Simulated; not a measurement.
## Electron–phonon scattering in CuMoAu in the AlB2 type

The plan: relax CuMoAu in the AlB2 type, check its phonons, and, if the lattice is stable, compute its Eliashberg function and ρ(T).

Method: DFT LDA, scalar-relativistic, plane waves, PAW; PAW set soft_1.

The structure was built from a prototype and need not be the compound's stable phase.

## Step 1: The structure

The structure is hexagonal, space group P-6m2 (No. 187). The conventional cell has a = 3.654 Å, b = 3.654 Å, c = 3.837 Å, α = 90.00°, β = 90.00°, γ = 120.00°. Nearest to Mo lie 6 Cu at 2.85 Å and 6 Au at 2.85 Å. Cu has 3 Au at 2.11 Å and 6 Mo at 2.85 Å nearest. Au has 3 Cu at 2.11 Å and 6 Mo at 2.85 Å nearest. Farther neighbours are not listed.

## Step 2: Rough relaxation

Large forces or a large pressure at the start call for a first relaxation with loose thresholds.

input.yaml reads:

```yaml
crystal:
  lattice:
    - [3.65414, 0.0, 0.0]
    - [-1.82707, 3.16458, 0.0]
    - [0.0, 0.0, 3.83685]
  atoms:
    - { symbol: Mo, position: [0.0, 0.0, 0.0] }
    - { symbol: Cu, position: [0.33333333, 0.66666667, 0.5] }
    - { symbol: Au, position: [0.66666667, 0.33333333, 0.5] }
kpoints:
  mp_grid: { grid: [6, 6, 6] }
hamiltonian:
  xc: lda
  pseudopotentials: { kind: paw, paw: { folder: soft_1 }, xc_functional: pbe }
scf:
  occupations: { method: gaussian, width: 0.1 }
output:
  forces: true
  stress: true
  eigenvalues: true
relax:
  adjacent_minimum: "off"
  f_tol: 0.05
  max_steps: 80
  cell: { stress_tol: 0.5 }
```

The run is started by

```sh
$ dft run input.yaml --threads 4 --pin off --max-ram 12288MiB --backend cpu --events-out ev --progress --plain --runs-dir out
```

Numbers of over 12 decimals in the logs are rounded to 6 here.

What it wrote:

```text
The last accepted step is kept in <dir> (removed where the run ends without a failure and the disk answers)
Engine: dft, x86_64-unknown-linux-gnu
Pseudopotentials: kind: paw
Pseudopotential: Mo, paw, valence charge 14, recommended cutoff 420 eV (normal), soft_1/Mo.paw
Pseudopotential: Cu, paw, valence charge 19, recommended cutoff 420 eV (normal), soft_1/Cu.paw
Pseudopotential: Au, paw, valence charge 19, recommended cutoff 420 eV (normal), soft_1/Au.paw
Functional definition: SPW92
  exchange = slater_x
  correlation = pw_c
Crystal: 3 atoms, lattice volume = 44.369 Å³
Basis set: ecut = 420 eV, 865 PW (Γ)
Bands: 32, of which v1, the nominal top of the filled ones, is band 26 counted from 1 (25 counted from 0)
Symmetry: 12 space group operations
Space group: P-6m2 (ITA 187), of the structure as read, at distance tolerance 3.5e-5 Å
k-points: 28 of 216 (time reversal used)
Non-local potential: Mo, projectors of the file, l = 0: 3, l = 1: 2, l = 2: 2, l = 3: 1
Non-local potential: Cu, projectors of the file, l = 0: 3, l = 1: 2, l = 2: 3, l = 3: 1
Non-local potential: Au, projectors of the file, l = 0: 3, l = 1: 2, l = 2: 2, l = 3: 1
PAW form: soft (Blöchl's): semilocal exchange-correlation on the pseudo side does not see the compensation charge
PAW frozen core: Mo, regenerated for the run's functional, and the local potential with it (the file was generated under x = pbe(κ = 0.804, μ = 0.219515), c = pbe(β = 0.066725))
PAW frozen core: Cu, regenerated for the run's functional, and the local potential with it (the file was generated under x = pbe(κ = 0.804, μ = 0.219515), c = pbe(β = 0.066725))
PAW frozen core: Au, regenerated for the run's functional, and the local potential with it (the file was generated under x = pbe(κ = 0.804, μ = 0.219515), c = pbe(β = 0.066725))
PAW one-centre angular grid: Mo, 590 points (default); XC on 64 Gauss nodes
PAW one-centre angular grid: Cu, 590 points (default); XC on 64 Gauss nodes
PAW one-centre angular grid: Au, 590 points (default); XC on 64 Gauss nodes
Initial density: superposition of atomic densities (chi_scale 0.1, normalization cell, long waves kept (reshape's long-wave potential 0.00 eV rms))
Initial wavefunctions: pseudopotential atomic-orbital guess
Functional: x = slater, c = lda
SCF iter   1: F=—  HF=-24263.576109 eV  |F-HF|=—  |Δ(HF+E_count)|=         —  Δρ=1.55e-1  dr2=1.39e1  ethr=3.10e-3  ⟨swp⟩=5.0  Hψ=3044  notcnv=0
preconditioner: auto → Kerker (q_TF=auto, 2.801 Å⁻¹)  [metal: Δε(μ)=0.013 eV  Ē_g=8.142 eV  σ=0.100 eV  W_gap=0.07  n_scr=20 (ndim 8)  ℏωp=29.5 eV  f_vac=0.000  D(μ)=5.59/eV (n_scr^D=82)]
SCF iter   2: F=—  HF=-24261.026458 eV  |F-HF|=—  |Δ(HF+E_count)|=    2.55e0  Δρ=7.51e-2  dr2=3.43e0  ethr=3.10e-3  ⟨swp⟩=2.0  Hψ=1778  notcnv=0  defer=36
SCF iter   3: F=—  HF=-24260.173594 eV  |F-HF|=—  |Δ(HF+E_count)|=   8.53e-1  Δρ=1.74e-2  dr2=1.79e-1  ethr=3.10e-3  ⟨swp⟩=2.1  Hψ=1426  notcnv=0  defer=36
SCF iter   4: F=—  HF=-24260.136601 eV  |F-HF|=—  |Δ(HF+E_count)|=   3.70e-2  Δρ=2.04e-2  dr2=1.53e-1  ethr=3.44e-4  ⟨swp⟩=2.0  Hψ=1882  notcnv=0  defer=37
SCF iter   5: F=—  HF=-24260.113619 eV  |F-HF|=—  |Δ(HF+E_count)|=   2.30e-2  Δρ=3.21e-3  dr2=2.84e-3  ethr=2.94e-4  ⟨swp⟩=2.0  Hψ=1049  notcnv=0  defer=35
SCF iter   6: F=—  HF=-24260.114339 eV  |F-HF|=—  |Δ(HF+E_count)|=   7.20e-4  Δρ=1.32e-3  dr2=1.00e-3  ethr=5.45e-6  ⟨swp⟩=2.0  Hψ=1230  notcnv=0  defer=35
SCF iter   7: F=—  HF=-24260.114059 eV  |F-HF|=—  |Δ(HF+E_count)|=   2.80e-4  Δρ=6.34e-4  dr2=1.37e-4  ethr=1.92e-6  ⟨swp⟩=2.2  Hψ=1263  notcnv=0  defer=35
SCF iter   8: F=—  HF=-24260.114073 eV  |F-HF|=—  |Δ(HF+E_count)|=   1.40e-5  Δρ=2.01e-4  dr2=1.56e-5  ethr=2.64e-7  ⟨swp⟩=2.2  Hψ=1217  notcnv=0  defer=35
SCF iter   9: F=—  HF=-24260.114074 eV  |F-HF|=—  |Δ(HF+E_count)|=   9.10e-7  Δρ=6.58e-5  dr2=2.22e-6  ethr=3.00e-8  ⟨swp⟩=2.1  Hψ=1337  notcnv=0  defer=35
SCF iter  10: F=—  HF=-24260.114074 eV  |F-HF|=—  |Δ(HF+E_count)|=   5.57e-7  Δρ=1.45e-5  dr2=1.01e-7  ethr=1.92e-10  ⟨swp⟩=9.1  Hψ=4154  notcnv=0
SCF iter  11: F=-24260.114074 eV  HF=-24260.114074 eV  |F-HF|=1.12e-9  |Δ(HF+E_count)|=   1.80e-8  Δρ=3.12e-6  dr2=3.84e-9  ethr=1.92e-10  ⟨swp⟩=4.0  Hψ=2769  notcnv=0
SCF 1 converged in 11 iterations: F = -24260.114074 eV  dr2 = 3.84e-9
  greatest PAW one-centre occupation: 1.001 electrons in one spin orbital (limit 2), on the Au atom at site 2 (counted from 0), in its partial waves of l = 0
relax step   1: F+E_penalty+E_count = -24260.11407354 eV  Δ(F+E_penalty+E_count) = +0.000e0 eV  max|allowed force component| = 5.366e-16 eV/Å  Δτ_max = 0.0000 Å  P = +33.195 GPa  Ω = 44.369 Å³  (11 SCF iters, dr2 threshold 1.00e-7 eV, accepted)
Crystal: 3 atoms, lattice volume = 47.471 Å³
Basis set: ecut = 420 eV, 901 PW (Γ)
Initial density: handed on by an earlier stage of this run
Initial wavefunctions: those handed on with the density
iter 1 solved again at ethr=8.32e-5 eV; its pass at ethr=3.10e-3 eV (dr2=4.32e-2 eV) is discarded
SCF iter   1: F=—  HF=-24261.400378 eV  |F-HF|=—  |Δ(HF+E_count)|=         —  Δρ=8.74e-3  dr2=4.35e-2  ethr=8.32e-5  ⟨swp⟩=1.4  Hψ=4685  notcnv=0
preconditioner: auto → Kerker (q_TF=auto, 2.770 Å⁻¹)  [metal: Δε(μ)=0.016 eV  Ē_g=7.532 eV  σ=0.100 eV  W_gap=0.09  n_scr=20 (ndim 8)  ℏωp=28.5 eV  f_vac=0.000  D(μ)=3.70/eV (n_scr^D=40)]
SCF iter   2: F=—  HF=-24261.392518 eV  |F-HF|=—  |Δ(HF+E_count)|=   7.86e-3  Δρ=4.83e-3  dr2=1.52e-2  ethr=8.32e-5  ⟨swp⟩=1.0  Hψ=896  notcnv=0
SCF iter   3: F=—  HF=-24261.389068 eV  |F-HF|=—  |Δ(HF+E_count)|=   3.45e-3  Δρ=2.97e-3  dr2=3.39e-3  ethr=2.93e-5  ⟨swp⟩=2.1  Hψ=1198  notcnv=0
SCF iter   4: F=—  HF=-24261.388464 eV  |F-HF|=—  |Δ(HF+E_count)|=   6.05e-4  Δρ=1.09e-3  dr2=3.97e-4  ethr=6.52e-6  ⟨swp⟩=2.0  Hψ=1136  notcnv=0
SCF iter   5: F=—  HF=-24261.388379 eV  |F-HF|=—  |Δ(HF+E_count)|=   8.43e-5  Δρ=2.77e-4  dr2=5.09e-5  ethr=7.64e-7  ⟨swp⟩=2.0  Hψ=1604  notcnv=0
SCF iter   6: F=—  HF=-24261.388362 eV  |F-HF|=—  |Δ(HF+E_count)|=   1.77e-5  Δρ=1.77e-4  dr2=1.97e-5  ethr=9.79e-8  ⟨swp⟩=2.0  Hψ=1286  notcnv=0
SCF iter   7: F=—  HF=-24261.388356 eV  |F-HF|=—  |Δ(HF+E_count)|=   5.51e-6  Δρ=3.31e-5  dr2=7.15e-7  ethr=3.80e-8  ⟨swp⟩=2.3  Hψ=1225  notcnv=0
SCF iter   8: F=-24261.388356 eV  HF=-24261.388356 eV  |F-HF|=2.29e-8  |Δ(HF+E_count)|=   1.33e-7  Δρ=1.06e-5  dr2=5.36e-8  ethr=5.77e-10  ⟨swp⟩=5.0  Hψ=3324  notcnv=0
SCF 2 converged in 8 iterations: F = -24261.388356 eV  dr2 = 5.36e-8
[...]
relax step   4: F+E_penalty+E_count = -24262.59914853 eV  Δ(F+E_penalty+E_count) = -5.537e-1 eV  max|allowed force component| = 2.972e-16 eV/Å  Δτ_max = 0.0000 Å  P = +0.100 GPa  Ω = 46.080 Å³  energy of the carried Pulay correction = -1.257e-3 eV  (7 SCF iters, dr2 threshold 3.00e-7 eV, accepted)
relax step   5: F+E_penalty+E_count = -24263.12862646 eV  Δ(F+E_penalty+E_count) = -5.295e-1 eV  max|allowed force component| = 8.597e-17 eV/Å  Δτ_max = 0.0000 Å  P = -0.174 GPa  Ω = 44.852 Å³  energy of the carried Pulay correction = -8.043e-4 eV  (7 SCF iters, dr2 threshold 3.00e-7 eV, accepted)
relax step   6: F+E_penalty+E_count = -24263.60335488 eV  Δ(F+E_penalty+E_count) = -4.747e-1 eV  max|allowed force component| = 1.488e-16 eV/Å  Δτ_max = 0.0000 Å  P = +1.397 GPa  Ω = 43.458 Å³  energy of the carried Pulay correction = -2.508e-4 eV  (8 SCF iters, dr2 threshold 3.00e-7 eV, accepted)
relax step   7: F+E_penalty+E_count = -24264.01787581 eV  Δ(F+E_penalty+E_count) = -4.145e-1 eV  max|allowed force component| = 2.082e-17 eV/Å  Δτ_max = 0.0000 Å  P = -7.619 GPa  Ω = 43.926 Å³  energy of the carried Pulay correction = -6.666e-4 eV  (6 SCF iters, dr2 threshold 3.00e-7 eV, accepted)
relax step   8: F+E_penalty+E_count = -24264.21463634 eV  Δ(F+E_penalty+E_count) = -1.968e-1 eV  max|allowed force component| = 1.773e-17 eV/Å  Δτ_max = 0.0000 Å  P = +5.743 GPa  Ω = 41.133 Å³  energy of the carried Pulay correction = +6.602e-4 eV  (6 SCF iters, dr2 threshold 3.00e-7 eV, accepted)
relax step   9: F+E_penalty+E_count = -24264.22134651 eV  Δ(F+E_penalty+E_count) = -6.710e-3 eV  max|allowed force component| = 1.237e-16 eV/Å  Δτ_max = 0.0000 Å  P = +1.736 GPa  Ω = 41.640 Å³  energy of the carried Pulay correction = +3.185e-4 eV  (6 SCF iters, dr2 threshold 3.00e-7 eV, accepted)
relax step  10: F+E_penalty+E_count = -24264.24260475 eV  Δ(F+E_penalty+E_count) = -2.126e-2 eV  max|allowed force component| = 4.761e-17 eV/Å  Δτ_max = 0.0000 Å  P = +0.470 GPa  Ω = 41.846 Å³  energy of the carried Pulay correction = +2.447e-4 eV  (6 SCF iters, dr2 threshold 3.00e-7 eV, accepted)
relax step  11: F+E_penalty+E_count = -24264.24296275 eV  Δ(F+E_penalty+E_count) = -3.580e-4 eV  max|allowed force component| = 2.583e-17 eV/Å  Δτ_max = 0.0000 Å  P = -0.020 GPa  Ω = 41.926 Å³  energy of the carried Pulay correction = +2.078e-4 eV  (6 SCF iters, dr2 threshold 3.00e-7 eV, accepted)
relax step  12: F+E_penalty+E_count = -24264.31768414 eV  Δ(F+E_penalty+E_count) = -7.472e-2 eV  max|allowed force component| = 3.161e-17 eV/Å  Δτ_max = 0.0000 Å  P = +2.864 GPa  Ω = 41.926 Å³  stress off target by 4.33e0 GPa  SCF on the basis re-selected at this cell (its energy is not comparable with the rows above)  (6 SCF iters)
relax step  13: F+E_penalty+E_count = -24264.32709018 eV  Δ(F+E_penalty+E_count) = -9.406e-3 eV  max|allowed force component| = 2.228e-16 eV/Å  Δτ_max = 0.0000 Å  P = -0.068 GPa  Ω = 42.468 Å³  energy of the carried Pulay correction = -1.712e-4 eV  (6 SCF iters, dr2 threshold 3.00e-7 eV, accepted)
iter 1 solved again at ethr=4.32e-8 eV; its pass at ethr=3.10e-3 eV (dr2=2.24e-5 eV) is discarded
SCF iter   1: F=—  HF=-24264.327191 eV  |F-HF|=—  |Δ(HF+E_count)|=         —  Δρ=5.64e-4  dr2=2.82e-6  ethr=4.32e-8  ⟨swp⟩=3.0  Hψ=5573  notcnv=0
preconditioner: auto → none  [metal: Δε(μ)=0.027 eV  Ē_g=8.274 eV  σ=0.100 eV  W_gap=0.15  n_scr=8 (ndim 8)  ℏωp=30.2 eV  f_vac=0.000  D(μ)=2.80/eV (n_scr^D=32)]
SCF iter   2: F=—  HF=-24264.327238 eV  |F-HF|=—  |Δ(HF+E_count)|=   4.70e-5  Δρ=2.82e-4  dr2=7.04e-7  ethr=5.42e-9  ⟨swp⟩=1.0  Hψ=896  notcnv=0
iter 3 did not close the SCF: its close was put off for the readings that it lacked (scf_convergence_deferred on its scf_iter line)
SCF iter   3: F=-24264.327253 eV  HF=-24264.327253 eV  |F-HF|=7.13e-10  |Δ(HF+E_count)|=   1.45e-5  Δρ=1.89e-6  dr2=7.72e-10  ethr=1.35e-9  ⟨swp⟩=1.0  Hψ=896  notcnv=0
iter 4 did not close the SCF: its close was put off for the readings that it lacked (scf_convergence_deferred on its scf_iter line)
SCF iter   4: F=-24264.327253 eV  HF=-24264.327253 eV  |F-HF|=1.02e-10  |Δ(HF+E_count)|=  1.67e-10  Δρ=4.86e-7  dr2=5.37e-11  ethr=1.48e-12  ⟨swp⟩=2.0  Hψ=1602  notcnv=0
iter 5 did not close the SCF: its close was put off for the readings that it lacked (scf_convergence_deferred on its scf_iter line)
SCF iter   5: F=-24264.327253 eV  HF=-24264.327253 eV  |F-HF|=7.28e-12  |Δ(HF+E_count)|=  2.18e-11  Δρ=1.11e-7  dr2=2.96e-12  ethr=1.00e-12  ⟨swp⟩=1.0  Hψ=896  notcnv=0
SCF iter   6: F=-24264.327253 eV  HF=-24264.327253 eV  |F-HF|=0.00e0  |Δ(HF+E_count)|=  3.64e-12  Δρ=4.20e-8  dr2=4.88e-13  ethr=1.00e-12  ⟨swp⟩=1.0  Hψ=1904  notcnv=0
SCF 14 converged in 6 iterations: F = -24264.327253 eV  dr2 = 4.88e-13
relax step  14: F+E_penalty+E_count = -24264.32725257 eV  Δ(F+E_penalty+E_count) = -1.624e-4 eV  max|allowed force component| = 2.259e-16 eV/Å  Δτ_max = 0.0000 Å  P = -0.069 GPa  Ω = 42.468 Å³  stress off target by 3.11e-1 GPa  SCF on the basis re-selected at this cell (its energy is not comparable with the rows above)  (6 SCF iters)
basis re-selected at this cell: Δ(F+E_penalty+E_count) = -1.624e-4 eV, ΔP = -0.001 GPa vs the last step (what re-selecting the basis moved, of the pressure what is left beyond the Pulay correction that the steps carried, after the strain that the cell walked since its last selection, with what the two solves' SCF thresholds leave and, on support functions, any second-order correction that the steps lacked; it is no m [...]
SCF converged after 6 iterations
Free energy (F): -24264.327253 eV
Harris-Foulkes:  -24264.327253 eV  (|F-HF|=0.00e0)
Internal energy: -24264.313260 eV  (E = F + TS)
E sigma→0 (E₀):  -24264.320256 eV
Entropy (-TS):   -0.013993 eV (-4.664 meV/atom)
Fermi energy:    20.990795 eV
--- Per-component energies (eV) ---
  E_band       = -575.147857
  E_kinetic    = 1264.597300
  E_local      = -7157.095367  (includes V_loc(G=0)·N_el)
  E_nonlocal   = 1148.351946
  E_hartree    = 3021.480870
  E_xc         = -460.486397
  E_vxc        = -572.895190  (∫ρ·V_xc dr)
  E_paw        = -14289.631709  (= ΣΔE_a)
  E_vpaw       = -1301.070784  (= ΣTr[D̂ρ^β])
  E_aug_tail   = 0.002426  (compensation charges beyond the density's cutoff)
  E_ewald      = -7792.977551
  E_core_change = 1.445222  (= ΣΔE_core)
  E_smearing   = -0.013993  (= −TS)
  E_closure    = 0.000000  (closes the sum)
  Σ components = -24264.327253   (vs F -24264.327253, Δ=0.00e0)
--- Forces (eV/Å), atoms counted from 1 ---
  atom   1  Mo     0.00000000    -0.00000000     0.00000000
  atom   2  Cu    -0.00000000     0.00000000    -0.00000000
  atom   3  Au    -0.00000000     0.00000000     0.00000000
  max |Σ_I F_I| component: 2.10e-16 eV/Å
--- Stress (GPa, compression-positive) ---
        0.052055       0.000000      -0.000000
        0.000000       0.052055       0.000000
       -0.000000       0.000000      -0.310693
  P = ⅓ Tr σ = -0.0689 GPa (-0.689 kbar)
--- Band table (eV; the first three rows and the last of 28) ---
  k-point 0: bands = [... 22 lower, 18.1848, 18.1848, 18.2510, 18.2510, 23.0393, 23.0393, 24.6648, 26.6940, ... 2 higher]
  k-point 1: bands = [... 22 lower, 17.9017, 18.8825, 19.4347, 19.4347, 21.8812, 21.8812, 24.8959, 28.1193, ... 2 higher]
  k-point 2: bands = [... 22 lower, 18.1743, 20.6121, 20.6121, 21.1400, 21.1400, 21.4788, 25.5126, 26.9706, ... 2 higher]
  k-point 27: bands = [... 22 lower, 19.2463, 19.5064, 19.5934, 20.0078, 22.4975, 23.3344, 24.1451, 24.9454, ... 2 higher]
--- Relaxed structure (12 steps of the walk, 12 accepted, 2 SCFs on fresh bases) ---
  F+E_penalty+E_count = -24264.32725257 eV   max|allowed force component| = 2.259e-16 eV/Å   (the final SCF, on the basis selected at the relaxed cell)
  cell:  # Å, volume = 42.4676 Å³
    - [4.357336, 0, 9.088432221178038e-18]
    - [-2.178668, 3.773564, -4.54421611058902e-18]
    - [9.542858382207226e-18, 0, 2.582768]
  atoms:
    - { symbol: Mo, position: [0, 0, 0] }
    - { symbol: Cu, position: [0.333333, 0.666667, 0.5] }
    - { symbol: Au, position: [0.666667, 0.333333, 0.5] }
```

Run time: 20 s. Hardware: 4 threads of Intel Xeon Platinum 8488C (Sapphire Rapids), shared host; peak memory 0.45 GiB; 71 s of CPU time.

The steps of the relaxation:

| step | energy less that of the first step (eV) | largest force component (eV/Å) | pressure (GPa) | volume (Å³) |
| --- | --- | --- | --- | --- |
| 1 | 0.0000 | 0.0000 | 33.19 | 44.37 |
| 2 | -1.2743 | 0.0000 | 6.78 | 47.47 |
| 3 | -1.9314 | 0.0000 | 1.85 | 47.06 |
| 4 | -2.4851 | 0.0000 | 0.10 | 46.08 |
| 5 | -3.0146 | 0.0000 | -0.17 | 44.85 |
| 6 | -3.4893 | 0.0000 | 1.40 | 43.46 |
| 7 | -3.9038 | 0.0000 | -7.62 | 43.93 |
| 8 | -4.1006 | 0.0000 | 5.74 | 41.13 |
| 9 | -4.1073 | 0.0000 | 1.74 | 41.64 |
| 10 | -4.1285 | 0.0000 | 0.47 | 41.85 |
| 11 | -4.1289 | 0.0000 | -0.02 | 41.93 |
| 12* | -4.2036 | 0.0000 | 2.86 | 41.93 |
| 13 | -4.2130 | 0.0000 | -0.07 | 42.47 |
| 14* | -4.2132 | 0.0000 | -0.07 | 42.47 |

Relaxation steps marked * repeat the geometry before them on a plane-wave basis chosen anew for their cell, so energy and pressure can jump there.

The run keeps the 12 symmetry operations that it works with, so distortions that break them were not tested.

| cell as run | before | after | change |
| --- | --- | --- | --- |
| a (Å) | 3.654 | 4.357 | +19.2 % |
| b (Å) | 3.654 | 4.357 | +19.2 % |
| c (Å) | 3.837 | 2.583 | -32.7 % |
| volume (Å³/atom) | 14.79 | 14.16 | -4.3 % |

Final coordinates:

```xyz
3
Lattice="4.3573 0.0000 0.0000 -2.1787 3.7736 0.0000 0.0000 0.0000 2.5828" Properties=species:S:1:pos:R:3 pbc="T T T"
Mo    0.0000    0.0000    0.0000
Cu    0.0000    2.5157    1.2914
Au    2.1787    1.2579    1.2914
```

Numbers from this step:

```yaml
pressure: -0.06886 GPa
volume_per_atom: 14.16 Å³/atom
metallic_on_mesh: yes
gap_on_the_k_mesh: 0 eV
```

The largest force is now zero by symmetry and the largest stress component 0.31 GPa.

## Step 3: Relaxation

Lattice constant and positions set the bands and the force constants, so the cell is relaxed first.

input.yaml, the sections that differ from step 2:

```yaml
crystal:
  lattice:
    - [4.3573360699, 0.0, 0.0]
    - [-2.1786680349, 3.7735637293, 0.0]
    - [0.0, 0.0, 2.5827683837]
  atoms:
    - { symbol: Mo, position: [0.0, 0.0, 0.0] }
    - { symbol: Cu, position: [0.3333333333, 0.6666666667, 0.5] }
    - { symbol: Au, position: [0.6666666667, 0.3333333333, 0.5] }
kpoints:
  mp_grid: { grid: [9, 9, 12] }
relax:
  adjacent_minimum: "off"
  f_tol: 0.005
  max_steps: 80
  cell: { stress_tol: 0.05 }
# hamiltonian, scf, output: as in step 2
```

What it wrote:

```text
[the first part of the log is left out]
  E_paw        = -14289.652193  (= ΣΔE_a)
  E_vpaw       = -1301.134082  (= ΣTr[D̂ρ^β])
  E_aug_tail   = 0.002464  (compensation charges beyond the density's cutoff)
  E_ewald      = -7791.481063
  E_core_change = 1.445222  (= ΣΔE_core)
  E_smearing   = -0.007901  (= −TS)
  E_closure    = -0.000000  (closes the sum)
  Σ components = -24264.317589   (vs F -24264.317589, Δ=0.00e0)
[...]
--- Stress (GPa, compression-positive) ---
       -0.017073       0.000000       0.000000
        0.000000      -0.017073       0.000000
        0.000000       0.000000       0.005572
  P = ⅓ Tr σ = -0.0095 GPa (-0.095 kbar)
--- Band table (eV; the first three rows and the last of 84) ---
[...]
--- Relaxed structure (4 steps of the walk, 4 accepted, 1 SCFs on fresh bases) ---
[...]
cell:  # Å, volume = 42.4889 Å³
    - [4.342619, -2.8769985776172e-11, 0]
    - [-2.171309, 3.760818, -2.7344120023964043e-19]
    - [0, -1.871534012498707e-19, 2.601606]
  atoms:
    - { symbol: Mo, position: [0, 0, 0] }
    - { symbol: Cu, position: [0.333333, 0.666667, 0.500000] }
    - { symbol: Au, position: [0.666667, 0.333333, 0.500000] }
```

Run time: 18 s. Hardware: 4 threads; peak memory 0.54 GiB; 68 s of CPU time.

Step by step:

| step | energy less that of the first step (eV) | largest force component (eV/Å) | pressure (GPa) | volume (Å³) |
| --- | --- | --- | --- | --- |
| 1 | 0.0000 | 0.0000 | 0.36 | 42.47 |
| 2 | -0.0037 | 0.0000 | -0.39 | 42.55 |
| 3 | -0.0039 | 0.0000 | 0.17 | 42.46 |
| 4 | -0.0039 | 0.0000 | -0.01 | 42.49 |
| 5 | -0.0039 | 0.0000 | -0.01 | 42.49 |

The log counts 1 steps on a newly chosen plane-wave basis, not all of them marked here; energy and pressure can jump at such steps.

| conventional cell, symmetrised | before | after | change |
| --- | --- | --- | --- |
| a (Å) | 4.357 | 4.343 | -0.3 % |
| b (Å) | 4.357 | 4.343 | -0.3 % |
| c (Å) | 2.583 | 2.602 | +0.7 % |
| volume (Å³/atom) | 14.16 | 14.16 | +0.1 % |

Final coordinates:

```xyz
3
Lattice="4.3426 0.0000 0.0000 -2.1713 3.7608 0.0000 0.0000 0.0000 2.6016" Properties=species:S:1:pos:R:3 pbc="T T T"
Mo    0.0000    0.0000    0.0000
Cu    0.0000    2.5072    1.3008
Au    2.1713    1.2536    1.3008
```

Numbers from this step:

```
pressure : -0.009525 GPa
```

The largest force is now zero by symmetry and the largest stress component 0.017 GPa.

[end of part 1 of 4]

[Logs are printed without paths, hosts, clocks, repeated set-up lines and the standing remarks that a program may print on its own settings, such as how far it seeks lower states.]

[Hosts, paths, dates, database ids (printed as entryN), source tags and the programs' standing remarks are cut or masked in the printed files.]
